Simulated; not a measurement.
# Phonons of InSnMo in the AlB2 type

The plan: relax InSnMo in the AlB2 type, check its phonons, and, if the lattice is stable, compute its Eliashberg function and ρ(T).

Method: DFT PBEsol, scalar-relativistic, plane waves, PAW; PAW set soft_1.

The structure was built from a prototype and need not be the compound's stable phase.

**1. The starting structure**

The structure is hexagonal, space group P-6m2 (No. 187). Conventional cell: a = 4.228 Å, b = 4.228 Å, c = 4.439 Å, α = 90.00°, β = 90.00°, γ = 120.00°. Nearest to Mo lie 6 Sn at 3.30 Å and 6 In at 3.30 Å. Sn has 3 In at 2.44 Å and 6 Mo at 3.30 Å nearest. In has 3 Sn at 2.44 Å and 6 Mo at 3.30 Å nearest. Farther neighbours are not listed.

**2. Quick single point**

One cheap point first: pressure, gap and cost.

Contents of input.yaml:

```yaml
crystal:
  lattice:
    - [4.22803, 0.0, 0.0]
    - [-2.11401, 3.66158, 0.0]
    - [0.0, 0.0, 4.43943]
  atoms:
    - { symbol: Mo, position: [0.0, 0.0, 0.0] }
    - { symbol: Sn, position: [0.33333333, 0.66666667, 0.5] }
    - { symbol: In, position: [0.66666667, 0.33333333, 0.5] }
kpoints:
  mp_grid: { grid: [6, 6, 4] }
hamiltonian:
  xc: pbesol
  pseudopotentials: { kind: paw, paw: { folder: soft_1 }, xc_functional: pbe }
scf:
  occupations: { method: gaussian, width: 0.1 }
output:
  forces: true
  stress: true
  eigenvalues: true
```

The run is started by

```bash
> dft run input.yaml --threads 4 --pin off --max-ram 12288MiB --backend cpu --events-out ev --progress --plain --runs-dir out
```

Numbers of over 12 decimals in the logs are rounded to 6 here.

Output:

```text
[the first part of the log is left out]
Entropy (-TS):   -0.026916 eV (-8.972 meV/atom)
Fermi energy:    13.132635 eV
--- Per-component energies (eV) ---
  E_band       = -219.307774
  E_kinetic    = 811.378237
  E_local      = -3138.354990  (includes V_loc(G=0)·N_el)
  E_nonlocal   = 631.186173
  E_hartree    = 1314.103339
  E_xc         = -439.809881
  E_vxc        = -386.909921  (∫ρ·V_xc dr)
  E_paw        = -11590.547583  (= ΣΔE_a)
  E_vpaw       = -764.810405  (= ΣTr[D̂ρ^β])
  E_aug_tail   = 0.000461  (compensation charges beyond the density's cutoff)
  E_ewald      = -3955.858875
  E_core_change = 0.730043  (= ΣΔE_core)
  E_smearing   = -0.026916  (= −TS)
  E_closure    = -0.000000  (closes the sum)
  Σ components = -16367.199992   (vs F -16367.199992, Δ=0.00e0)
--- Forces (eV/Å), atoms counted from 1 ---
  atom   1  Mo     0.00000000    -0.00000000    -0.00000000
  atom   2  Sn     0.00000000    -0.00000000    -0.00000000
  atom   3  In     0.00000000     0.00000000     0.00000000
  max |Σ_I F_I| component: 1.48e-16 eV/Å
--- Stress (GPa, compression-positive) ---
       17.837298      -0.000000      -0.000000
       -0.000000      17.837298       0.000000
       -0.000000       0.000000     -18.862384
  P = ⅓ Tr σ = 5.6041 GPa (56.041 kbar)
--- Band table (eV; the first three rows and the last of 21) ---
  k-point 0: bands = ["-47.8290", "-21.9337", "-21.9337", "-21.9091", "-9.1866", "-9.1866", "-9.0251", "-8.9613", "-8.9613", "-2.6890", "-2.6890", "-2.4159", "-2.2558", "-2.2558", "1.7765", "10.7929", "11.1520", "11.1520", "11.3871", "12.7484", "12.7484", "14.1363", "14.8012", "14.8012", "15.2828"]
  k-point 1: bands = ["-47.8290", "-21.9335", "-21.9335", "-21.9120", "-9.1869", "-9.1869", "-9.0213", "-8.9622", "-8.9622", "-2.6905", "-2.6905", "-2.4065", "-2.2585", "-2.2585", "2.0685", "8.6538", "11.5512", "11.5512", "12.3468", "12.3468", "12.3489", "14.1388", "14.1388", "14.7890", "17.2548"]
  k-point 2: bands = ["-47.8289", "-21.9334", "-21.9334", "-21.9149", "-9.1873", "-9.1873", "-9.0175", "-8.9631", "-8.9631", "-2.6921", "-2.6921", "-2.3971", "-2.2612", "-2.2612", "2.4321", "7.4166", "12.0379", "12.0379", "12.3926", "12.3926", "12.8334", "13.0512", "13.0512", "15.3888", "17.5032"]
  k-point 20: bands = ["-47.8284", "-21.9419", "-21.9419", "-21.9126", "-9.2695", "-9.2131", "-8.9870", "-8.9771", "-8.9578", "-2.7065", "-2.3984", "-2.3138", "-2.2605", "-2.2498", "4.8460", "5.9464", "8.4897", "10.3157", "10.8167", "13.1512", "13.5470", "13.6791", "13.8194", "14.2204", "14.2903"]
```

The job ended after 2 s (4 threads of Intel Xeon Platinum 8488C (Sapphire Rapids), shared host; peak memory 0.45 GiB; 3.9 s of CPU time).

Numbers from this step:

```
pressure          : 5.604 GPa
volume per atom   : 22.91 Å³/atom
metallic on mesh  : yes
gap on the k-mesh : 0 eV
```

The start is at 5.6 GPa on this mesh and has no gap.

**3. Relaxing cell and atoms**

Lattice constant and positions set the bands and the force constants, so the cell is relaxed first.

Changes to input.yaml since step 2:

```diff
@@ -10,3 +10,3 @@
 kpoints:
-  mp_grid: { grid: [6, 6, 4] }
+  mp_grid: { grid: [9, 9, 8] }
 hamiltonian:
@@ -20 +20,6 @@
   eigenvalues: true
+relax:
+  adjacent_minimum: "off"
+  f_tol: 0.005
+  max_steps: 80
+  cell: { stress_tol: 0.05 }
```

Output:

```text
[...]
Crystal: 3 atoms, lattice volume = 68.728 Å³
Basis set: ecut = 420 eV, 1329 PW (Γ), exchange–correlation on 60×60×60 points (8 copies of the dense FFT grid, shifted against one another)
Bands: 25, of which v1, the nominal top of the filled ones, is band 21 counted from 1 (20 counted from 0)
Symmetry: 12 space group operations
[...]
k-points: 60 of 648 (time reversal used)
[...]
SCF iter   1: F=—  HF=-16369.167457 eV  |F-HF|=—  |Δ(HF+E_count)|=         —  Δρ=8.86e-2  dr2=1.25e1  ethr=3.10e-3  ⟨swp⟩=6.1  Hψ=6735  notcnv=0
[...]
SCF iter   9: F=-16367.187894 eV  HF=-16367.187894 eV  |F-HF|=1.61e-8  |Δ(HF+E_count)|=   9.73e-8  Δρ=7.43e-6  dr2=4.10e-8  ethr=2.44e-10  ⟨swp⟩=6.8  Hψ=6862  notcnv=0
SCF 1 converged in 9 iterations: F = -16367.187894 eV  dr2 = 4.10e-8
[...]
relax step   1: F+E_penalty+E_count = -16367.18789367 eV  Δ(F+E_penalty+E_count) = +0.000e0 eV  max|allowed force component| = 1.573e-16 eV/Å  Δτ_max = 0.0000 Å  P = +5.707 GPa  Ω = 68.728 Å³  (9 SCF iters, dr2 threshold 1.00e-7 eV, accepted)
Crystal: 3 atoms, lattice volume = 69.877 Å³
Basis set: ecut = 420 eV, 1365 PW (Γ), exchange–correlation on 60×60×60 points (8 copies of the dense FFT grid, shifted against one another)
[...]
iter 1 solved again at ethr=3.70e-4 eV; its pass at ethr=3.10e-3 eV (dr2=1.52e-1 eV) is discarded
[...]
SCF iter   6: F=-16367.966808 eV  HF=-16367.966808 eV  |F-HF|=6.19e-8  |Δ(HF+E_count)|=   4.43e-7  Δρ=1.58e-5  dr2=1.55e-7  ethr=7.32e-10  ⟨swp⟩=7.1  Hψ=7153  notcnv=0
SCF 2 converged in 6 iterations: F = -16367.966808 eV  dr2 = 1.55e-7
relax step   2: F+E_penalty+E_count = -16367.96680825 eV  Δ(F+E_penalty+E_count) = -7.789e-1 eV  max|allowed force component| = 2.062e-16 eV/Å  Δτ_max = 0.0000 Å  P = -0.267 GPa  Ω = 69.877 Å³  energy of the carried Pulay correction = -7.561e-5 eV  (6 SCF iters, dr2 threshold 3.00e-7 eV, accepted)
Crystal: 3 atoms, lattice volume = 68.315 Å³
Basis set: ecut = 420 eV, 1339 PW (Γ), exchange–correlation on 60×60×60 points (8 copies of the dense FFT grid, shifted against one another)
[...]
SCF iter   6: F=-16368.523938 eV  HF=-16368.523938 eV  |F-HF|=6.83e-8  |Δ(HF+E_count)|=   3.71e-7  Δρ=1.45e-5  dr2=1.48e-7  ethr=7.32e-10  ⟨swp⟩=7.0  Hψ=7299  notcnv=0
SCF 3 converged in 6 iterations: F = -16368.523938 eV  dr2 = 1.48e-7
relax step   3: F+E_penalty+E_count = -16368.52393833 eV  Δ(F+E_penalty+E_count) = -5.571e-1 eV  max|allowed force component| = 1.501e-16 eV/Å  Δτ_max = 0.0000 Å  P = -1.928 GPa  Ω = 68.315 Å³  energy of the carried Pulay correction = +7.375e-5 eV  (6 SCF iters, dr2 threshold 3.00e-7 eV, accepted)
[... from here on, the SCF cycles and remarks between the steps are left out ...]
relax step   4: F+E_penalty+E_count = -16369.05685792 eV  Δ(F+E_penalty+E_count) = -5.329e-1 eV  max|allowed force component| = 8.336e-17 eV/Å  Δτ_max = 0.0000 Å  P = -2.739 GPa  Ω = 66.102 Å³  energy of the carried Pulay correction = +2.821e-4 eV  (6 SCF iters, dr2 threshold 3.00e-7 eV, accepted)
relax step   5: F+E_penalty+E_count = -16369.56897073 eV  Δ(F+E_penalty+E_count) = -5.121e-1 eV  max|allowed force component| = 4.607e-17 eV/Å  Δτ_max = 0.0000 Å  P = -2.456 GPa  Ω = 63.540 Å³  energy of the carried Pulay correction = +5.278e-4 eV  (6 SCF iters, dr2 threshold 3.00e-7 eV, accepted)
relax step   6: F+E_penalty+E_count = -16370.07872540 eV  Δ(F+E_penalty+E_count) = -5.098e-1 eV  max|allowed force component| = 2.274e-17 eV/Å  Δτ_max = 0.0000 Å  P = -1.500 GPa  Ω = 60.906 Å³  energy of the carried Pulay correction = +7.893e-4 eV  (6 SCF iters, dr2 threshold 3.00e-7 eV, accepted)
relax step   7: F+E_penalty+E_count = -16370.53166485 eV  Δ(F+E_penalty+E_count) = -4.529e-1 eV  max|allowed force component| = 3.132e-17 eV/Å  Δτ_max = 0.0000 Å  P = +1.216 GPa  Ω = 58.328 Å³  energy of the carried Pulay correction = +1.056e-3 eV  (6 SCF iters, dr2 threshold 3.00e-7 eV, accepted)
relax step   8: F+E_penalty+E_count = -16370.99587935 eV  Δ(F+E_penalty+E_count) = -4.642e-1 eV  max|allowed force component| = 7.209e-17 eV/Å  Δτ_max = 0.0000 Å  P = +3.257 GPa  Ω = 57.059 Å³  energy of the carried Pulay correction = +1.201e-3 eV  (6 SCF iters, dr2 threshold 3.00e-7 eV, accepted)
relax step   9: F+E_penalty+E_count = -16371.09046515 eV  Δ(F+E_penalty+E_count) = -9.459e-2 eV  max|allowed force component| = 2.197e-17 eV/Å  Δτ_max = 0.0000 Å  P = +3.920 GPa  Ω = 57.476 Å³  energy of the carried Pulay correction = +1.181e-3 eV  (6 SCF iters, dr2 threshold 3.00e-7 eV, accepted)
relax step  10: F+E_penalty+E_count = -16371.04881266 eV  Δ(F+E_penalty+E_count) = +4.165e-2 eV  max|allowed force component| = 1.018e-16 eV/Å  Δτ_max = 0.0000 Å  P = -7.682 GPa  Ω = 63.050 Å³  energy of the carried Pulay correction = +6.390e-4 eV  (6 SCF iters, dr2 threshold 3.00e-7 eV, rejected (line search))
relax step  11: F+E_penalty+E_count = -16371.15943878 eV  Δ(F+E_penalty+E_count) = -6.897e-2 eV  max|allowed force component| = 1.889e-17 eV/Å  Δτ_max = 0.0000 Å  P = +0.072 GPa  Ω = 58.729 Å³  energy of the carried Pulay correction = +1.051e-3 eV  (8 SCF iters, accepted)
relax step  12: F+E_penalty+E_count = -16371.16218597 eV  Δ(F+E_penalty+E_count) = -2.747e-3 eV  max|allowed force component| = 3.007e-17 eV/Å  Δτ_max = 0.0000 Å  P = +0.158 GPa  Ω = 58.605 Å³  energy of the carried Pulay correction = +1.062e-3 eV  (6 SCF iters, dr2 threshold 3.00e-7 eV, accepted)
relax step  13: F+E_penalty+E_count = -16371.16225861 eV  Δ(F+E_penalty+E_count) = -7.264e-5 eV  max|allowed force component| = 3.816e-17 eV/Å  Δτ_max = 0.0000 Å  P = +0.004 GPa  Ω = 58.667 Å³  energy of the carried Pulay correction = +1.055e-3 eV  (6 SCF iters, dr2 threshold 3.00e-7 eV, accepted)
relax step  14: F+E_penalty+E_count = -16371.17096879 eV  Δ(F+E_penalty+E_count) = -8.710e-3 eV  max|allowed force component| = 2.448e-17 eV/Å  Δτ_max = 0.0000 Å  P = +0.343 GPa  Ω = 58.667 Å³  stress off target by 5.11e-1 GPa  SCF on the basis re-selected at this cell (its energy is not comparable with the rows above)  (6 SCF iters)
relax step  15: F+E_penalty+E_count = -16371.17133078 eV  Δ(F+E_penalty+E_count) = -3.620e-4 eV  max|allowed force component| = 5.262e-17 eV/Å  Δτ_max = 0.0000 Å  P = +0.029 GPa  Ω = 58.850 Å³  energy of the carried Pulay correction = -2.033e-5 eV  (6 SCF iters, dr2 threshold 3.00e-7 eV, accepted)
[...]
SCF iter   1: F=—  HF=-16371.171339 eV  |F-HF|=—  |Δ(HF+E_count)|=         —  Δρ=2.24e-5  dr2=6.97e-9  ethr=1.04e-7  ⟨swp⟩=3.5  Hψ=10715  notcnv=0
eigensolver tolerance schedule: the retry pair's looser diagonalisation over-reported the residual by 6119.47 of it (diagonalisation noise at 0.26 of the residual, at the tolerance the schedule requests for it); recorded, not acted on — ethr = c·dr2/N_el stays at c = 1.0e-1
[...]
SCF iter   2: F=—  HF=-16371.171348 eV  |F-HF|=—  |Δ(HF+E_count)|=   9.18e-6  Δρ=1.14e-5  dr2=1.84e-9  ethr=1.70e-11  ⟨swp⟩=3.0  Hψ=3052  notcnv=0
[...]
SCF iter   7: F=-16371.171348 eV  HF=-16371.171348 eV  |F-HF|=1.82e-12  |Δ(HF+E_count)|=  1.82e-12  Δρ=1.07e-9  dr2=3.98e-16  ethr=1.00e-12  ⟨swp⟩=3.3  Hψ=4947  notcnv=0
SCF 16 converged in 7 iterations: F = -16371.171348 eV  dr2 = 3.98e-16
relax step  16: F+E_penalty+E_count = -16371.17134817 eV  Δ(F+E_penalty+E_count) = -1.739e-5 eV  max|allowed force component| = 5.262e-17 eV/Å  Δτ_max = 0.0000 Å  P = +0.029 GPa  Ω = 58.850 Å³  stress off target by 4.26e-2 GPa  SCF on the basis re-selected at this cell (its energy is not comparable with the rows above)  (7 SCF iters)
[...]
SCF converged after 7 iterations
Free energy (F): -16371.171348 eV
[...]
Internal energy: -16371.160858 eV  (E = F + TS)
E sigma→0 (E₀):  -16371.166103 eV
Entropy (-TS):   -0.010490 eV (-3.497 meV/atom)
Fermi energy:    15.729234 eV
[...]
--- Stress (GPa, compression-positive) ---
        0.042646       0.000000      -0.000000
        0.000000       0.042646      -0.000000
        0.000000      -0.000000       0.000550
  P = ⅓ Tr σ = 0.0286 GPa (0.286 kbar)
--- Band table (eV; the first three rows and the last of 60) ---
  k-point 0: bands = [... 17 lower, 11.7553, 12.8101, 15.8034, 15.8034, 17.1438, 17.1438, 18.4757, 18.4757]
  k-point 1: bands = [... 17 lower, 12.0289, 13.3324, 15.1468, 15.1468, 17.7798, 17.7798, 18.4591, 18.4591]
  k-point 2: bands = [... 17 lower, 12.8558, 14.1540, 14.1540, 14.2104, 17.3745, 18.1230, 18.1230, 19.0910]
  k-point 59: bands = [... 17 lower, 12.8023, 13.7422, 15.3219, 15.4673, 16.2475, 16.2845, 16.2862, 21.4406]
--- Relaxed structure (14 steps of the walk, 13 accepted, 2 SCFs on fresh bases) ---
  F+E_penalty+E_count = -16371.17134817 eV   max|allowed force component| = 5.262e-17 eV/Å   (the final SCF, on the basis selected at the relaxed cell)
  cell:  # Å, volume = 58.8495 Å³
    - [4.915331, -3.3560170689728866e-6, 1.5951453487366162e-17]
    - [-2.457663, 4.256803, -7.975717311715642e-18]
    - [1.6749023677001734e-17, 0, 2.812593]
  atoms:
    - { symbol: Mo, position: [0, 0, 0] }
    - { symbol: Sn, position: [0.333333, 0.666667, 0.500000] }
    - { symbol: In, position: [0.666667, 0.333333, 0.500000] }
```

Wall time 58 s (4 threads); peak memory 0.55 GiB; 3.7 min of CPU time.

Relaxation path:

| step | energy less that of the first step (eV) | largest force component (eV/Å) | pressure (GPa) | volume (Å³) |
| --- | --- | --- | --- | --- |
| 1 | 0.0000 | 0.0000 | 5.71 | 68.73 |
| 2 | -0.7789 | 0.0000 | -0.27 | 69.88 |
| 3 | -1.3360 | 0.0000 | -1.93 | 68.32 |
| 4 | -1.8690 | 0.0000 | -2.74 | 66.10 |
| 5 | -2.3811 | 0.0000 | -2.46 | 63.54 |
| 6 | -2.8908 | 0.0000 | -1.50 | 60.91 |
| 7 | -3.3438 | 0.0000 | 1.22 | 58.33 |
| 8 | -3.8080 | 0.0000 | 3.26 | 57.06 |
| 9 | -3.9026 | 0.0000 | 3.92 | 57.48 |
| 10 | -3.8609 | 0.0000 | -7.68 | 63.05 |
| 11 | -3.9715 | 0.0000 | 0.07 | 58.73 |
| 12 | -3.9743 | 0.0000 | 0.16 | 58.61 |
| 13 | -3.9744 | 0.0000 | 0.00 | 58.67 |
| 14* | -3.9831 | 0.0000 | 0.34 | 58.67 |
| 15 | -3.9834 | 0.0000 | 0.03 | 58.85 |
| 16* | -3.9835 | 0.0000 | 0.03 | 58.85 |

Relaxation steps marked * repeat the geometry before them on a plane-wave basis chosen anew for their cell, so energy and pressure can jump there. Relaxation step 10 was tried and not accepted.

Forces are held to the 12 operations that the run works with; a distortion that breaks them can't arise in this run.

```csv
cell as run,before,after,change
a (Å),4.228,4.915,+16.3 %
b (Å),4.228,4.915,+16.3 %
c (Å),4.439,2.813,-36.6 %
volume (Å³/atom),22.91,19.62,-14.4 %
```

The relaxed structure:

```cif
data_structure
_symmetry_space_group_name_H-M 'P 1'
_symmetry_Int_Tables_number 1
_cell_length_a 4.9153
_cell_length_b 4.9153
_cell_length_c 2.8126
_cell_angle_alpha 90.000
_cell_angle_beta 90.000
_cell_angle_gamma 120.000
_cell_volume 58.85
loop_
_atom_site_label
_atom_site_type_symbol
_atom_site_fract_x
_atom_site_fract_y
_atom_site_fract_z
_atom_site_occupancy
Mo1 Mo 0.00000 0.00000 0.00000 1
Sn2 Sn 0.33333 0.66667 0.50000 1
In3 In 0.66667 0.33333 0.50000 1
```

Numbers from this step:

```yaml
pressure: 0.02861 GPa
volume_per_atom: 19.62 Å³/atom
```

The largest force is now zero by symmetry and the largest stress component 0.043 GPa.

**4. Relaxing cell and atoms**

The relaxation is repeated from the new cell as a check.

input.yaml, the sections that differ from step 3:

```yaml
crystal:
  lattice:
    - [4.9153309229, -3.356e-06, 0.0]
    - [-2.457662555, 4.2568031252, 0.0]
    - [0.0, 0.0, 2.8125925352]
  atoms:
    - { symbol: Mo, position: [0.0, 0.0, 0.0] }
    - { symbol: Sn, position: [0.3333333333, 0.6666666667, 0.5] }
    - { symbol: In, position: [0.6666666667, 0.3333333333, 0.5] }
kpoints:
  mp_grid: { grid: [9, 9, 10] }
# hamiltonian, scf, output, relax: as in step 3
```

Output:

```text
[the first part of the log is left out]
  E_paw        = -11589.364496  (= ΣΔE_a)
  E_vpaw       = -763.073393  (= ΣTr[D̂ρ^β])
  E_aug_tail   = 0.000465  (compensation charges beyond the density's cutoff)
  E_ewald      = -4315.960150
  E_core_change = 0.730043  (= ΣΔE_core)
  E_smearing   = -0.013632  (= −TS)
  E_closure    = -0.000000  (closes the sum)
  Σ components = -16371.137991   (vs F -16371.137991, Δ=0.00e0)
[...]
--- Stress (GPa, compression-positive) ---
       -0.027060      -0.000000       0.000000
       -0.000000      -0.027060       0.000000
        0.000000       0.000000       0.001028
  P = ⅓ Tr σ = -0.0177 GPa (-0.177 kbar)
--- Band table (eV; the first three rows and the last of 72) ---
[...]
--- Relaxed structure (4 steps of the walk, 4 accepted, 1 SCFs on fresh bases) ---
[...]
cell:  # Å, volume = 58.8431 Å³
    - [4.910462, -3.352715601380854e-6, 0.0]
    - [-2.455228, 4.252587, 0.0]
    - [0.0, 0.0, 2.817865]
  atoms:
    - { symbol: Mo, position: [0, 0, 0.0] }
    - { symbol: Sn, position: [0.333333, 0.666667, 0.5] }
    - { symbol: In, position: [0.666667, 0.333333, 0.5] }
```

Elapsed: 16 s, on 4 threads; peak memory 0.56 GiB.

Relaxation path:

```
step  energy less that of the first step (eV)  largest force component (eV/Å)  pressure (GPa)  volume (Å³)
   1                                   0.0000                          0.0000            0.05        58.85
   2                                  -0.0001                          0.0000           -0.13        58.88
   3                                  -0.0002                          0.0000            0.07        58.79
   4                                  -0.0002                          0.0000           -0.02        58.84
   5                                  -0.0002                          0.0000           -0.02        58.84
```

The log counts 1 steps on a newly chosen plane-wave basis, not all of them marked here; energy and pressure can jump at such steps.

| conventional cell, symmetrised | before | after | change |
| --- | --- | --- | --- |
| a (Å) | 4.915 | 4.910 | -0.1 % |
| b (Å) | 4.915 | 4.910 | -0.1 % |
| c (Å) | 2.813 | 2.818 | +0.2 % |
| volume (Å³/atom) | 19.62 | 19.61 | -0.0 % |

The relaxed structure:

```cif
data_structure
_symmetry_space_group_name_H-M 'P 1'
_symmetry_Int_Tables_number 1
_cell_length_a 4.9105
_cell_length_b 4.9105
_cell_length_c 2.8179
_cell_angle_alpha 90.000
_cell_angle_beta 90.000
_cell_angle_gamma 120.000
_cell_volume 58.84
loop_
_atom_site_label
_atom_site_type_symbol
_atom_site_fract_x
_atom_site_fract_y
_atom_site_fract_z
_atom_site_occupancy
Mo1 Mo 0.00000 0.00000 0.00000 1
Sn2 Sn 0.33333 0.66667 0.50000 1
In3 In 0.66667 0.33333 0.50000 1
```

This step gave:

```
pressure        : -0.01770 GPa
volume per atom : 19.61 Å³/atom
```

The largest force is now zero by symmetry and the largest stress component 0.027 GPa.

(Part 1 of 3 ends here.)

[Logs are printed without paths, hosts, clocks, repeated set-up lines and the standing remarks that a program may print on its own settings, such as how far it seeks lower states.]

[Hosts, paths, dates, database ids (printed as entryN), source tags and the programs' standing remarks are cut or masked in the printed files.]
